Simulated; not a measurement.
Records of electronic-structure calculations.

```
! title: YSb (model cell, started as CsCl type): phonons and vibrational spectra
! method: DFT PBE, scalar-relativistic, plane waves, PAW
! program: unnamed code
! settings of one run: cutoff 420 eV, 12×12×12 k-mesh, 4×4×4 q-mesh, Methfessel-Paxton occupations, smearing width 0.2 eV
! cost: 4 runs, 7.6 min in all on 4 threads of Arm Neoverse V1, shared host (the runs of this entry)
! notes: The structure was built from a prototype and need not be the compound’s stable phase. The program’s warnings: eigensolver not converged and vibrations at or below zero. With no gap, or one that is small against the smearing, the frequencies hang on the k mesh and the smearing, most of all near Kohn anomalies. Spin-orbit coupling is left out, which can matter for the heavy elements here. A phonon run warned that its eigensolver left some bands unconverged in a pass. The starting cell was built on a prototype and not taken from a measurement, so the phase need not exist. These are harmonic frequencies at zero temperature: [rest of the remark cut]
! space group after relaxation (within 0.01 Å): Pm-3m
! volume per atom: 27.5 Å³
! electronic character: no gap on this mesh
! highest optical mode at the zone centre (no LO-TO term): 96.3 cm⁻¹
! lowest optical zone-centre mode: 96.3 cm⁻¹
! lowest mode on the q mesh (acoustic modes at Γ apart): -80.1 cm⁻¹
! highest frequency on the path or at a solved wavevector: 142 cm⁻¹
! imaginary modes on the 4×4×4 q mesh: yes
CELL_PARAMETERS angstrom
3.80183 0.00000 0.00000
0.00000 3.80183 0.00000
0.00000 0.00000 3.80183
ATOMIC_POSITIONS crystal
Y 0.00000 0.00000 0.00000
Sb 0.50000 0.50000 0.50000
```

[Logs are printed without paths, hosts, clocks, repeated set-up lines and the standing remarks that a program may print on its own settings, such as how far it seeks lower states.]

[Hosts, paths, dates, database ids (printed as entryN), source tags and the programs' standing remarks are cut or masked in the printed files.]
